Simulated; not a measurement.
# 3-layer 1T-ZnBr2 (AA) in a perpendicular field, part 3 of 4

What dipole does a perpendicular field induce in the 3-layer 1T-ZnBr2 (AA), and does the gap follow? A positive field points along +c.

Plane-wave DFT, LDA, built-in PAW (the session's first sound run).

So far, gap on the k-mesh (eV): step 2 (relaxing the slab) 3.28; step 4 (single point, field 0.05 V/Å) 3.20; step 5 (single point, field -0.05 V/Å) 3.20; step 6 (atoms held, field 0.1 V/Å) 3.08; step 7 (atoms held, field 0.2 V/Å) 2.80.

**9. Response, atoms held**

This step: plane-wave DFT, LDA, built-in PAW; response to a field along the normal, atoms held.

The dipoles give the slope, and the difference of two potentials shows where the field is screened.

Numbers from this step:

* equivalent conductor thickness p/(ε₀AE): 13.77 Å
* distance between the outer atoms: 15.02 Å

Table of dipole of the cell by applied field:

| applied field (V/Å) | dipole of the cell (e·Å) |
| --- | --- |
| -0.050 | -0.0442 |
| 0.000 | -4.4e-7 |
| 0.050 | 0.0442 |
| 0.100 | 0.0884 |
| 0.200 | 0.177 |
| 0.300 | 0.265 |

Local field over the applied field, running mean. From the potentials at -0.05 and 0.05 V/Å; running mean over 2.5 Å. Local field over applied field against z:

| z (Å) | local field over applied field |
| --- | --- |
| 5 | 0.998 |
| 6 | 0.974 |
| 7 | 0.826 |
| 8 | 0.501 |
| 9 | 0.215 |
| 10 | 0.144 |
| 11 | 0.145 |
| 12 | 0.215 |
| 13 | 0.380 |
| 14 | 0.376 |
| 15 | 0.210 |
| 16 | 0.143 |
| 17 | 0.142 |
| 18 | 0.207 |
| 19 | 0.374 |
| 20 | 0.382 |
| 21 | 0.218 |
| 22 | 0.146 |
| 23 | 0.143 |
| 24 | 0.212 |
| 25 | 0.494 |
| 26 | 0.821 |
| 27 | 0.973 |
| 28 | 0.998 |

The induced electron density oscillates, so the rows of the table below give means over windows of 2.94 Å about each position, cut where the curve ends. Its maxima inside the range that stand out by 2 % of the span (Å: e/Å³ per V/Å): 8.1: 0.00358, 11.0: 0.00140, 14.2: 0.00281, 17.0: 0.00135, 20.3: 0.00283, 23.2: 0.00140. Its minima: 9.8: -0.00140, 12.8: -0.00283, 16.0: -0.00135, 18.8: -0.00281, 22.0: -0.00140, 24.9: -0.00358.

Electrons, planar mean, per unit field. The induced electron density by z; means over each step:

| z (Å) | induced electron density (e/Å³ per V/Å) |
| --- | --- |
| 5.58 | 1.7e-4 |
| 8.52 | 0.00139 |
| 11.46 | -5.4e-4 |
| 14.40 | 6.2e-4 |
| 17.34 | -4.6e-4 |
| 20.28 | 5.2e-4 |
| 23.22 | -3.8e-4 |
| 26.16 | -0.00132 |

The smaller of the gaps on the path and on the k-mesh, counted as 0 under 0.03 eV; in a wide-gap layer a fall can come from a state in the tilted vacuum. The gap by applied field:

| applied field (V/Å) | gap (eV) |
| --- | --- |
| -0.050 | 3.20 |
| 0.000 | 3.28 |
| 0.050 | 3.20 |
| 0.100 | 3.08 |
| 0.200 | 2.80 |
| 0.300 | 2.51 |

By hand: between -0.05 and 0.05 V/Å the dipole changes by 0.08844 e·Å, a slope of 0.8844 e·Å²/V. A perfect conductor of thickness t has p = ε₀AEt, so t = 180.95 × 0.8844 / 11.619 = 13.77 Å (e/ε₀ = 180.95 V·Å, A in Å²).

The induced dipole is that of a conductor 13.77 Å thick.

**10. Relaxing in the field, field 0.1 V/Å**

This step: plane-wave DFT, LDA, built-in PAW.

Now the atoms may follow the field. A weak field makes forces of meV/Å to tens of meV/Å, so the force tolerance is set well below the usual one.

The input, input.yaml:

```yaml
crystal:
  lattice:
    - [3.6629192781, 0.0, 0.0]
    - [-1.8314596391, 3.1721811469, 0.0]
    - [0.0, 0.0, 33.0193598603]
  atoms:
    - { symbol: Br, position: [0.6666666667, 0.3333333333, 0.2725673677] }
    - { symbol: Zn, position: [0.0, 0.0, 0.3166566826] }
    - { symbol: Br, position: [0.3333333333, 0.6666666667, 0.3608213869] }
    - { symbol: Br, position: [0.6666666667, 0.3333333333, 0.455853005] }
    - { symbol: Zn, position: [0.0, 0.0, 0.5] }
    - { symbol: Br, position: [0.3333333333, 0.6666666667, 0.544146995] }
    - { symbol: Br, position: [0.6666666667, 0.3333333333, 0.6391786131] }
    - { symbol: Zn, position: [0.0, 0.0, 0.6833433174] }
    - { symbol: Br, position: [0.3333333333, 0.6666666667, 0.7274326323] }
kpoints:
  mp_grid: { grid: [12, 12, 1] }
hamiltonian:
  xc: lda
scf:
  occupations: { method: fermi_dirac, width: 0.02585 }
  convergence: { dr2_threshold: 1.0e-10 }
efield:
  axis: 3
  dipole_correction: true
  ramp_position: 0.9667
  ramp_width: 0.0666
  amplitude: 0.1
relax:
  f_tol: 0.001
  max_steps: 60
output:
  write_potential: true
  write_density: true
  volumetric_format: npy
```

On the command line:

```
$ dft run input.yaml --threads 4 --pin off --max-ram 12288MiB --backend cpu --events-out ev --progress --plain --runs-dir out
```

Numbers of over 12 decimals in the logs are rounded to 6 here.

Output:

```text
[...]
Crystal: 9 atoms, lattice volume = 383.667 Å³
Basis set: ecut = 420 eV, 7455 PW (Γ)
Bands: 48, of which v1, the nominal top of the filled ones, is band 39 counted from 1 (38 counted from 0)
Symmetry: 6 space group operations
k-points: 19 of 144 (time reversal used)
[...]
SCF iter   1: F=—  HF=-25909.989105 eV  |F-HF|=—  |Δ(HF+E_count)|=         —  Δρ=2.01e-2  dr2=3.05e0  ethr=3.10e-3  p=0.109 e·Å  D=5.16e-2 V/Å  ΔV_dip=-1.70 eV  dr2_dipole=1.88e-3  V_vac-E_F(+/−)=5.96/4.65 eV  ⟨swp⟩=13.2  Hψ=5305  notcnv=0
[...]
SCF iter  12: F=-25908.966917 eV  HF=-25908.966917 eV  |F-HF|=2.55e-10  |Δ(HF+E_count)|=  2.15e-10  Δρ=1.50e-7  dr2=8.10e-11  ethr=1.00e-12  p=0.088 e·Å  D=4.17e-2 V/Å  ΔV_dip=-1.38 eV  dr2_dipole=9.03e-13  V_vac-E_F(+/−)=6.13/4.49 eV  ⟨swp⟩=8.0  Hψ=5917  notcnv=0
SCF 1 converged in 12 iterations: F = -25908.966917 eV  dr2 = 8.10e-11
[...]
relax step   1: F+E_penalty+E_count = -25908.96691689 eV  Δ(F+E_penalty+E_count) = +0.000e0 eV  max|allowed force component| = 4.042e-2 eV/Å  Δτ_max = 0.0000 Å  (12 SCF iters, accepted)
[...]
SCF iter   9: F=-25908.967200 eV  HF=-25908.967200 eV  |F-HF|=4.00e-11  |Δ(HF+E_count)|=  3.64e-12  Δρ=4.24e-8  dr2=8.69e-12  ethr=1.00e-12  p=0.093 e·Å  D=4.38e-2 V/Å  ΔV_dip=-1.45 eV  dr2_dipole=5.58e-13  V_vac-E_F(+/−)=6.09/4.52 eV  ⟨swp⟩=7.0  Hψ=5394  notcnv=0
SCF 2 converged in 9 iterations: F = -25908.967200 eV  dr2 = 8.69e-12
relax step   2: F+E_penalty+E_count = -25908.96719955 eV  Δ(F+E_penalty+E_count) = -2.827e-4 eV  max|allowed force component| = 6.619e-3 eV/Å  Δτ_max = 0.0127 Å  (9 SCF iters, accepted)
SCF iter   1: F=—  HF=-25908.967235 eV  |F-HF|=—  |Δ(HF+E_count)|=         —  Δρ=8.69e-5  dr2=2.75e-5  ethr=4.01e-7  p=0.093 e·Å  D=4.38e-2 V/Å  ΔV_dip=-1.45 eV  dr2_dipole=7.45e-6  V_vac-E_F(+/−)=6.09/4.52 eV  ⟨swp⟩=2.7  Hψ=2126  notcnv=0  defer=52
[...]
SCF iter   7: F=-25908.967206 eV  HF=-25908.967206 eV  |F-HF|=2.91e-11  |Δ(HF+E_count)|=  1.27e-10  Δρ=6.50e-8  dr2=3.32e-11  ethr=1.00e-12  p=0.094 e·Å  D=4.42e-2 V/Å  ΔV_dip=-1.46 eV  dr2_dipole=8.59e-13  V_vac-E_F(+/−)=6.09/4.53 eV  ⟨swp⟩=7.8  Hψ=5676  notcnv=0
SCF 3 converged in 7 iterations: F = -25908.967206 eV  dr2 = 3.32e-11
relax step   3: F+E_penalty+E_count = -25908.96720594 eV  Δ(F+E_penalty+E_count) = -6.382e-6 eV  max|allowed force component| = 3.672e-3 eV/Å  Δτ_max = 0.0028 Å  (7 SCF iters, accepted)
SCF iter   1: F=—  HF=-25908.967227 eV  |F-HF|=—  |Δ(HF+E_count)|=         —  Δρ=3.07e-5  dr2=1.98e-6  ethr=4.73e-8  p=0.094 e·Å  D=4.42e-2 V/Å  ΔV_dip=-1.46 eV  dr2_dipole=1.61e-8  V_vac-E_F(+/−)=6.09/4.53 eV  ⟨swp⟩=2.7  Hψ=2107  notcnv=0  defer=52
[...]
SCF iter   6: F=-25908.967208 eV  HF=-25908.967208 eV  |F-HF|=3.64e-11  |Δ(HF+E_count)|=  1.67e-10  Δρ=9.70e-8  dr2=3.73e-11  ethr=1.00e-12  p=0.094 e·Å  D=4.42e-2 V/Å  ΔV_dip=-1.46 eV  dr2_dipole=1.97e-13  V_vac-E_F(+/−)=6.09/4.53 eV  ⟨swp⟩=6.1  Hψ=6041  notcnv=0
SCF 4 converged in 6 iterations: F = -25908.967208 eV  dr2 = 3.73e-11
relax step   4: F+E_penalty+E_count = -25908.96720808 eV  Δ(F+E_penalty+E_count) = -2.148e-6 eV  max|allowed force component| = 3.607e-4 eV/Å  Δτ_max = 0.0011 Å  (6 SCF iters, accepted)
[...]
the band table was solved once a step of the walk had ended and its energy, with any forces and stress, was formed, with the checks that follow a solve (5093 applications of the Hamiltonian). They found nothing against the state; the energy, forces and stress were not computed again (output.eigenvalues in the input reference)
[...]
SCF converged after 6 iterations
Free energy (F): -25908.967208 eV
[...]
Internal energy: -25908.967208 eV  (E = F + TS)
E sigma→0 (E₀):  -25908.967208 eV
Fermi energy:    0.856567 eV
Dipole field:    D = 0.044207 V/Å  (p = 0.093732 e·Å, saw-weighted, corrected)
Work function:   not extracted (applied field tilts the vacuum); planar V_es + V_field profile in the machine report
[...]
--- Forces (eV/Å), atoms counted from 1 ---
  atom   1  Br    -0.00000000     0.00000000     0.00028080
  atom   2  Zn     0.00000000     0.00000000    -0.00032100
  atom   3  Br     0.00000000     0.00000000     0.00006897
  atom   4  Br    -0.00000000     0.00000000     0.00036494
  atom   5  Zn     0.00000000    -0.00000000    -0.00026288
  atom   6  Br     0.00000000    -0.00000000    -0.00016877
  atom   7  Br    -0.00000000    -0.00000000     0.00033766
  atom   8  Zn    -0.00000000    -0.00000000    -0.00021478
  atom   9  Br     0.00000000     0.00000000    -0.00004709
  max |Σ_I F_I| component: 3.78e-5 eV/Å
--- Band table (eV; the first three rows and the last of 19) ---
  k-point 0: bands = [... 35 lower, -0.8751, -0.8751, -0.7463, -0.7463, 2.4633, 2.9334, 3.4767, 4.3992, ... 5 higher]
  k-point 1: bands = [... 35 lower, -0.9922, -0.9847, -0.8583, -0.7260, 2.8405, 3.2242, 3.6617, 4.7709, ... 5 higher]
  k-point 2: bands = [... 35 lower, -1.1117, -1.0113, -0.8769, -0.7375, 3.4562, 3.6532, 3.8571, 5.1864, ... 5 higher]
  k-point 18: bands = [... 35 lower, -1.5868, -1.5807, -1.2722, -1.2580, 3.1084, 3.4555, 3.8081, 6.2102, ... 5 higher]
--- Relaxed structure (4 steps of the walk, 4 accepted, 0 SCFs on fresh bases) ---
  F+E_penalty+E_count = -25908.96720808 eV   max|allowed force component| = 3.607e-4 eV/Å
  atoms:
    - { symbol: Br, position: [0.666667, 0.333333, 0.272783] }
    - { symbol: Zn, position: [0, 0, 0.317012] }
    - { symbol: Br, position: [0.333333, 0.666667, 0.361028] }
    - { symbol: Br, position: [0.666667, 0.333333, 0.455819] }
    - { symbol: Zn, position: [0, 0, 0.500095] }
    - { symbol: Br, position: [0.333333, 0.666667, 0.544094] }
    - { symbol: Br, position: [0.666667, 0.333333, 0.638878] }
    - { symbol: Zn, position: [0, 0, 0.683171] }
    - { symbol: Br, position: [0.333333, 0.666667, 0.727120] }
```

The job ended after 27 s (4 threads of Intel Xeon Platinum 8259CL at 2.50GHz (Skylake/Cascade Lake), shared host; peak memory 0.88 GiB).

Relaxation path:

| step | energy less that of the first step (eV) | largest force component (eV/Å) |
| --- | --- | --- |
| 1 | 0.0000 | 0.0404 |
| 2 | -0.0003 | 0.0066 |
| 3 | -0.0003 | 0.0037 |
| 4 | -0.0003 | 0.0004 |

Forces are held to the 6 operations that the run works with; a distortion that breaks them can't arise in this run.

The atoms that moved most (Å):

| atom | dx | dy | dz | length |
| --- | --- | --- | --- | --- |
| Zn2 | 0.000 | 0.000 | 0.012 | 0.012 |
| Br9 | 0.000 | 0.000 | -0.010 | 0.010 |
| Br7 | 0.000 | 0.000 | -0.010 | 0.010 |
| Br1 | 0.000 | 0.000 | 0.007 | 0.007 |
| Br3 | 0.000 | 0.000 | 0.007 | 0.007 |
| Zn8 | 0.000 | 0.000 | -0.006 | 0.006 |

The relaxed structure:

```cif
data_structure
_symmetry_space_group_name_H-M 'P 1'
_symmetry_Int_Tables_number 1
_cell_length_a 3.6629
_cell_length_b 3.6629
_cell_length_c 33.0194
_cell_angle_alpha 90.000
_cell_angle_beta 90.000
_cell_angle_gamma 120.000
_cell_volume 383.67
loop_
_atom_site_label
_atom_site_type_symbol
_atom_site_fract_x
_atom_site_fract_y
_atom_site_fract_z
_atom_site_occupancy
Br1 Br 0.66667 0.33333 0.27278 1
Zn2 Zn 0.00000 0.00000 0.31701 1
Br3 Br 0.33333 0.66667 0.36103 1
Br4 Br 0.66667 0.33333 0.45582 1
Zn5 Zn 0.00000 0.00000 0.50009 1
Br6 Br 0.33333 0.66667 0.54409 1
Br7 Br 0.66667 0.33333 0.63888 1
Zn8 Zn 0.00000 0.00000 0.68317 1
Br9 Br 0.33333 0.66667 0.72712 1
```

Numbers from this step:

| Property | Result |
| --- | --- |
| gap on the k-mesh | 3.133 eV |
| dipole along the normal | 0.09373 e·Å |

The relaxation took 4 steps and lowered the energy by 2.9e-4 eV; the largest force on the free atoms ends at 3.6e-4 eV/Å.

The dipole is 0.0937 e·Å, and the gap on the mesh 3.133 eV.

**11. Relaxing in the field, field -0.1 V/Å**

The opposite sign, again from the field-free geometry; the difference of the two cancels what relaxes without a field.

Edit input.yaml of step 10 so:

```diff
@@ -27,3 +27,3 @@
   ramp_width: 0.0666
-  amplitude: 0.1
+  amplitude: -0.1
 relax:
```

Output:

```text
[...]
Crystal: 9 atoms, lattice volume = 383.667 Å³
Basis set: ecut = 420 eV, 7455 PW (Γ)
Bands: 48, of which v1, the nominal top of the filled ones, is band 39 counted from 1 (38 counted from 0)
Symmetry: 6 space group operations
k-points: 19 of 144 (time reversal used)
[...]
- { symbol: Zn, position: [0, 0, 0.316829] }
    - { symbol: Br, position: [0.333333, 0.666667, 0.361122] }
    - { symbol: Br, position: [0.666667, 0.333333, 0.455906] }
    - { symbol: Zn, position: [0, 0, 0.499905] }
    - { symbol: Br, position: [0.333333, 0.666667, 0.544181] }
    - { symbol: Br, position: [0.666667, 0.333333, 0.638972] }
    - { symbol: Zn, position: [0, 0, 0.682988] }
    - { symbol: Br, position: [0.333333, 0.666667, 0.727217] }
[key lines of the parts left out:]
SCF converged after 6 iterations
Free energy (F): -25908.967208 eV
Fermi energy:    0.856567 eV
Dipole field:    D = -0.044207 V/Å  (p = -0.093732 e·Å, saw-weighted, corrected)
```

It took 27 s on 4 threads; peak memory 0.89 GiB.

Step by step:

| step | energy less that of the first step (eV) | largest force component (eV/Å) |
| --- | --- | --- |
| 1 | 0.0000 | 0.0404 |
| 2 | -0.0003 | 0.0066 |
| 3 | -0.0003 | 0.0037 |
| 4 | -0.0003 | 0.0004 |

The run keeps the 6 symmetry operations that it works with, so distortions that break them were not tested.

The atoms that moved most (Å):

| atom | dx | dy | dz | length |
| --- | --- | --- | --- | --- |
| Zn8 | 0.000 | 0.000 | -0.012 | 0.012 |
| Br1 | 0.000 | 0.000 | 0.010 | 0.010 |
| Br3 | 0.000 | 0.000 | 0.010 | 0.010 |
| Br9 | 0.000 | 0.000 | -0.007 | 0.007 |
| Br7 | 0.000 | 0.000 | -0.007 | 0.007 |
| Zn2 | 0.000 | 0.000 | 0.006 | 0.006 |

Final coordinates:

```xyz
9
Lattice="3.6629 0.0000 0.0000 -1.8315 3.1722 0.0000 0.0000 0.0000 33.0194" Properties=species:S:1:pos:R:3
Br    1.8315    1.0574    9.0103
Zn    0.0000    0.0000   10.4615
Br    0.0000    2.1148   11.9240
Br    1.8315    1.0574   15.0537
Zn    0.0000    0.0000   16.5066
Br    0.0000    2.1148   17.9685
Br    1.8315    1.0574   21.0984
Zn    0.0000    0.0000   22.5518
Br    0.0000    2.1148   24.0122
```

Numbers from this step:

| Item | Value |
| --- | --- |
| dipole along the normal | -0.09373 e·Å |

The relaxation took 4 steps and lowered the energy by 2.9e-4 eV; the largest force on the free atoms ends at 3.6e-4 eV/Å.

The dipole is -0.0937 e·Å, and the gap on the mesh 3.133 eV.

**12. Response, atoms relaxed**

This step: plane-wave DFT, LDA, built-in PAW; response to a field along the normal, atoms relaxed.

The same analysis on the two relaxed runs holds the ionic part too; their mesh is coarser, so small differences from the held value can come from that.

This step gave:

```
equivalent conductor thickness p/(ε₀AE) : 14.60 Å
distance between the outer atoms        : 15.00 Å
```

Dipole of the cell against applied field:

| applied field (V/Å) | dipole of the cell (e·Å) |
| --- | --- |
| -0.1000 | -0.0937 |
| 0.1000 | 0.0937 |

The local field over applied field oscillates, so the rows of the table below give means over windows of 1.76 Å about each position, cut where the curve ends. Its maxima inside the range that stand out by 2 % of the span (Å: value): 12.6: 0.517, 14.4: 0.515, 18.6: 0.515, 20.4: 0.517. Its minima: 10.7: -0.168, 13.5: 0.271, 16.1: -0.162, 19.5: 0.271, 22.3: -0.168.

Local field over the applied field, running mean. From the potentials at -0.1 and 0.1 V/Å; running mean over 2.5 Å. Local field over applied field against z; means over each step:

z (Å), local field over applied field and a bar from the least value:
```
     4.99      0.995 ##############################
     6.75      0.813 #########################
     8.51      0.457 ###############
    10.27     -0.098 
    12.03      0.288 ###########
    13.79      0.378 #############
    15.55      0.072 #####
    17.31      0.020 ###
    19.07      0.379 #############
    20.83      0.323 ############
    22.59     -0.104 
    24.35      0.408 ##############
    26.11      0.780 ########################
    27.87      0.993 ##############################
```

Electrons, planar mean, per unit field. Table of induced electron density by z:

z (Å), induced electron density (e/Å³ per V/Å) and a bar from the least value:
```
      5.0      0.000 ##############
      5.5      0.000 ##############
      6.0      0.000 ##############
      6.5      0.000 ##############
      7.0      0.001 ###############
      7.5      0.003 ###############
      8.0      0.008 #################
      8.5      0.006 ################
      9.0      0.000 ##############
      9.5     -0.010 ###########
     10.0     -0.048 
     10.5      0.023 #####################
     11.0      0.035 #########################
     11.5      0.007 ################
     12.0     -0.001 ##############
     12.5     -0.007 ############
     13.0     -0.006 #############
     13.5      0.000 ##############
     14.0      0.006 ################
     14.5      0.007 ################
     15.0      0.000 ##############
     15.5     -0.008 ############
     16.0     -0.039 ###
     16.5     -0.007 ############
     17.0      0.044 ###########################
     17.5      0.009 #################
     18.0      0.000 ##############
     18.5     -0.006 ############
     19.0     -0.006 ############
     19.5      0.000 ##############
     20.0      0.006 ################
     20.5      0.008 #################
     21.0      0.001 ##############
     21.5     -0.007 ############
     22.0     -0.032 #####
     22.5     -0.037 ###
     23.0      0.053 ##############################
     23.5      0.010 #################
     24.0      0.000 ##############
     24.5     -0.006 ############
     25.0     -0.008 ############
     25.5     -0.003 #############
     26.0     -0.001 ##############
     26.5      0.000 ##############
     27.0      0.000 ##############
     27.5      0.000 ##############
     28.0      0.000 ##############
```

The induced dipole is that of a conductor 14.60 Å thick.

(Part 3 of 4 ends here.)

[Logs are printed without paths, hosts, clocks, repeated set-up lines and the standing remarks that a program may print on its own settings, such as how far it seeks lower states.]

[Hosts, paths, dates, database ids (printed as entryN), source tags and the programs' standing remarks are cut or masked in the printed files.]

[Maps of the electrostatic potential energy from the program leave out the sawtooth potential of an applied field or a dipole correction, so their vacuum need not be flat; planar profiles and work functions include it.]
